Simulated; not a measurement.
**Quasiparticle gap of HfSeS (2H monolayer (Janus))**

Wanted: the fundamental gap of HfSeS (2H monolayer (Janus)) with a many-body correction, and what it costs.

Method: PBE, then G0W0 on it, plane waves, PAW.

Report form: the programs' logs are mostly left out.

### Step 1. The starting structure

The cell holds 3 atoms: 1 Hf, 1 S and 1 Se. Its edges and angles: a = 3.612 Å, b = 3.612 Å, c = 29.700 Å, α = 90.0°, β = 90.0°, γ = 120.0°. Vacuum lies along c.

The structure was relaxed with PBE. The runs that relaxed it are not among those shown. Spin-orbit coupling is left out unless a step names it. The default PAW set here is soft_2. Its files were made with PBE. The Coulomb interaction is cut off across the vacuum.

### Step 2. Bands along the symmetry lines

Levels along a band path, at the cheap level, show where the edges lie and whether the meshes to come will hold them.

This step: DFT, PBE, plane waves, PAW.

Contents of input.yaml:

```yaml
crystal:
  lattice:
    - [3.6118095784, 0.0, 0.0]
    - [-1.8059047892, 3.1279188485, 0.0]
    - [0.0, 0.0, 29.7]
  atoms:
    - { symbol: Hf, position: [0.3333333333, 0.6666666667, 0.5039189621] }
    - { symbol: S, position: [0.6666666667, 0.3333333333, 0.5545646135] }
    - { symbol: Se, position: [0.6666666667, 0.3333333333, 0.4454353865] }
  periodic: [true, true, false]
kpoints:
  mp_grid: { grid: [6, 6, 1] }
  band_path:
    path:
      - [0, 0, 0]
      - [0.5, 0, 0]
      - [0.3333333333333, 0.3333333333333, 0]
      - [0, 0, 0]
    npoints: 10
hamiltonian:
  xc: pbe
scf:
  occupations: { method: fermi_dirac, width: 0.02 }
  n_extra_bands: 5
output:
  eigenvalues: true
  write_density: true
  write_potential: true
  elf: true
  volumetric_format: npy
```

Run with:

```sh
$ dft run input.yaml --threads 8 --pin off --max-ram 13824MiB --backend cpu --events-out ev --progress --plain --runs-dir out
```

Run time: 2.9 s. Hardware: 8 threads of Arm Neoverse V1, shared host; peak memory 0.82 GiB.

Numbers from this step:

* filled bands: 24
* gap: 0.9805 eV
* valence top at: k = (0.100, 0.100, 0.000)
* conduction bottom at: k = (0.400, 0.000, 0.000)
* least direct gap: 1.292 eV
* cell height: 29.70 Å
* thickness between outer atoms: 3.241 Å
* ionisation potential (top face): 6.545 eV
* electron affinity (top face): 5.564 eV

The gap is indirect, with the least direct gap 0.31 eV higher.

Electronic bands along the path, in eV, zero at the top of the highest nominally filled band:

| point | band 21 | band 22 | band 23 | band 24 | band 25 | band 26 | band 27 | band 28 |
| --- | --- | --- | --- | --- | --- | --- | --- | --- |
| Γ | -1.60 | -0.39 | -0.01 | -0.01 | 2.59 | 4.10 | 4.10 | 4.24 |
| halfway | -1.76 | -1.55 | -0.42 | -0.21 | 1.46 | 4.05 | 4.07 | 4.57 |
| M | -2.56 | -1.84 | -0.35 | -0.32 | 1.00 | 4.52 | 4.70 | 5.01 |
| halfway | -2.51 | -1.90 | -1.30 | -0.37 | 1.42 | 3.99 | 5.03 | 5.51 |
| K | -2.59 | -2.39 | -1.61 | -0.47 | 1.85 | 3.31 | 5.37 | 5.50 |
| halfway | -2.07 | -1.65 | -0.84 | -0.06 | 1.38 | 3.82 | 4.30 | 4.63 |
| Γ | -1.60 | -0.39 | -0.01 | -0.01 | 2.59 | 4.10 | 4.10 | 4.24 |

Electrostatic potential energy in the ca plane at fractional y = 0.333, with atoms of S and Se within 0.2 Å of it. With pseudopotentials it is smooth inside the atoms' cores, unlike the true potential.

Ten even steps from '0' (-31 eV) to '9' (0 eV), each cell a mean:
```
99999999999999999864357777765468999999999999
99999999999999999722324788720016999999999999
99999999999999999525642788600003899999999999
99999999999999999624532788600004899999999999
99999999999999999842225777741137999999999999
99999999999999999987677766777789999999999999
99999999999999999999887644578899999999999999
99999999999999999999987544578999999999999999
99999999999999999998887655678899999999999999
```
Columns run along c (16.0 Å, from fractional 0.21 to 0.74 of the cell; values clipped at the 3rd and 97th percentile), rows up along a (3.6 Å). Atoms in or near the plane, at fractional coordinates: S at (0.55, 0.67), Se at (0.45, 0.67).

ELF in the ca plane at fractional y = 0.333, with atoms of S and Se within 0.2 Å of it. It is the smooth field of the valence electrons, not physical close to the nuclei.

Ten even steps from '0' (0.00) to '9' (0.93), each cell a mean:
```
00000000000000246888887411589888742000000000
00000000000002468997677523787699974200000000
00000000000012579984247523772179985310000000
00000000000002579985367523784389985210000000
00000000000001358888787522688899863100000000
00000000000000124677776311368876531000000000
00000000000000000123332111123321000000000000
00000000000000000001221111111100000000000000
00000000000000002345664111135554210000000000
```
Columns run along c (16.0 Å, from fractional 0.21 to 0.74 of the cell), rows up along a (3.6 Å). Atoms in or near the plane, at fractional coordinates: S at (0.55, 0.67), Se at (0.45, 0.67).

### Step 3. The quasiparticle correction

Now the one-shot GW correction: screening in the RPA, then the self-energy of the levels asked for.

This step: G0W0 on PBE, plane waves, PAW.

input.yaml, the sections that differ from step 2:

```yaml
kpoints:
  mp_grid: { grid: [6, 6, 1] }
scf:
  occupations: { method: fixed }
  convergence: { dr2_threshold: 1.0e-10 }
gw:
  n_empty_bands: 446
  ecut_chi: 70.0
  qp_bands: [v2, c2]
  qp_kpoints: band_edges
  screening: { model: contour_deformation }
# crystal, hamiltonian: as in step 2
# output: removed
```

Run time: 2.7 min. Hardware: 8 threads; peak memory 7.3 GiB; 21 min of CPU time.

This step gave:

* bands summed: 470
* plane waves in the screening matrix: 479
* q-points in the mesh: 36
* G0W0 gap on the mesh: 1.895 eV
* k of the valence top: 0, 0, 0
* k of the conduction bottom: 0, -0.5, 0
* starting gap on the mesh: 1.015 eV
* Z at the valence top: 0.7046
* Z at the conduction bottom: 0.7168
* least direct G0W0 gap on the computed points: 2.318 eV

The gap on the mesh goes from 1.02 eV to 1.90 eV, a correction of +0.88 eV. Between the two edge states, bare exchange in place of the xc potential would open the gap by 5.90 eV, and correlation takes back 5.02 eV. The start differs from the 0.98 eV found before because this mesh misses an edge.

Limits: finite bands, cutoff and mesh; coarse mesh for a sheet; no spin-orbit coupling. v1 is the top filled band, c1 the lowest empty one. Levels before and after the correction, in eV, zero at the valence-band top of each column:

|  | conduction bottom | valence top |
| --- | --- | --- |
| Kohn-Sham | 1.02 | 0.00 |
| G0W0 | 1.90 | 0.00 |

|  | level | occupation | energy (eV) |
| --- | --- | --- | --- |
| Kohn-Sham | Γ v2-v1 | 2 | 0.000 |
| Kohn-Sham | Γ c1 | 0 | 2.603 |
| Kohn-Sham | Γ c2 | 0 | 4.116 |
| Kohn-Sham | (0 -0.5 0) v2 | 2 | -0.334 |
| Kohn-Sham | (0 -0.5 0) v1 | 2 | -0.309 |
| Kohn-Sham | (0 -0.5 0) c1 | 0 | 1.015 |
| Kohn-Sham | (0 -0.5 0) c2 | 0 | 4.536 |
| G0W0 | Γ v2-v1 | 2 | 0.000 |
| G0W0 | Γ c1 | 0 | 3.625 |
| G0W0 | Γ c2 | 0 | 5.252 |
| G0W0 | (0 -0.5 0) v2 | 2 | -0.422 |
| G0W0 | (0 -0.5 0) v1 | 2 | -0.436 |
| G0W0 | (0 -0.5 0) c1 | 0 | 1.895 |
| G0W0 | (0 -0.5 0) c2 | 0 | 5.713 |

The parts of the quasiparticle energy at the two band edges (eV; QP = start + Σx + Σc − Vxc):

| run | edge | start | Σx | Σc | Vxc | Z | QP |
| --- | --- | --- | --- | --- | --- | --- | --- |
| G0W0 | valence top | -6.58 | -17.85 | 1.42 | -16.00 | 0.70 | -7.02 |
| G0W0 | conduction bottom | -5.57 | -9.33 | -3.60 | -13.38 | 0.72 | -5.12 |

The mesh misses an edge: the PBE gap is 1.02 eV on it and 0.98 eV over path and its own mesh together. Taking the shift of +0.88 eV as rigid gives 1.86 eV for the zone.

### Step 4. Spin-orbit coupling

The many-body steps leave out spin-orbit coupling, so its effect is taken from a two-component run, with twice the bands.

This step: DFT, PBE with spin-orbit coupling, plane waves, PAW.

input.yaml, the sections that differ from step 3:

```yaml
kpoints:
  mp_grid: { grid: [9, 9, 1] }
  band_path:
    path:
      - [0, 0, 0]
      - [0.5, 0, 0]
      - [0.3333333333333, 0.3333333333333, 0]
      - [0, 0, 0]
    npoints: 10
scf:
  occupations: { method: fermi_dirac, width: 0.02 }
  n_extra_bands: 10
magnetization:
  noncollinear: true
  spin_orbit: true
output:
  eigenvalues: true
# crystal, hamiltonian: as in step 3
# gw: removed
```

Wall time 23 s (8 threads); peak memory 2.8 GiB.

This step gave:

```
filled bands                    : 48
gap                             : 0.9090 eV
valence top at                  : Γ
conduction bottom at            : k = (0.400, 0.000, 0.000)
least direct gap                : 1.203 eV
cell height                     : 29.70 Å
thickness between outer atoms   : 3.241 Å
ionisation potential (top face) : 6.469 eV
electron affinity (top face)    : 5.560 eV
```

The gap stands −0.07 eV against PBE.

With spin-orbit coupling the PBE gap goes from 0.981 eV to 0.909 eV, a change of −0.072 eV, read at the same corners and edge points and on the mesh. Added to the G0W0 gap, 1.861 eV (1.895 eV on the mesh, less 0.035 eV for edges off it), it gives 1.789 eV.

### Step 5. Outcome

```json
{
 "PBE gap": "0.98 eV, indirect",
 "G0W0 gap on the mesh": "1.90 eV, from k = Γ to k = (0.000, -0.500, 0.000)",
 "G0W0 gap over the zone (rigid shift)": "1.86 eV",
 "with the spin-orbit change": "1.79 eV",
 "GW settings": "6×6×1 mesh, 446 empty bands, screening to 70 eV",
 "known limits": "not at the basis limit; coarse mesh for a sheet"
}
```

**Reading.** The correction moves the gap on the mesh from 1.02 eV to 1.90 eV (+0.88 eV): the valence edge shifts by −0.44 eV and the conduction edge by +0.44 eV on the run's own scale; in a sheet such absolute shifts are far from their band limit. Z is 0.70 and 0.72 at the edges, as usual for well-defined quasiparticles. The GW step took 2.7 min, about 57 times the 2.9 s of the PBE step. The run is at finite bands, cutoff and mesh; with a second rung (470 bands and 70 eV gave 1.90 eV, 843 bands and 105 eV 1.97 eV), a line in one over the bands estimates the limit at 2.07 eV on this mesh. The mesh in the plane is coarse for a sheet; gap and any exciton binding can still move on denser ones.

[Paths, hosts, dates, memory and timing lines, banners, echoed tables and standing remarks are left out of the program output.]

[Logs are printed without paths, hosts, clocks, repeated set-up lines and the standing remarks that a program may print on its own settings, such as how far it seeks lower states.]

[Runs of the session that timed out or met a known fault of the program may be left out.]

[Cells called generated may have been cut or substituted from an entry of the Crystallography Open Database or the Materials Project.]

[Hosts, paths, dates, database ids (printed as entryN), source tags and the programs' standing remarks are cut or masked in the printed files.]
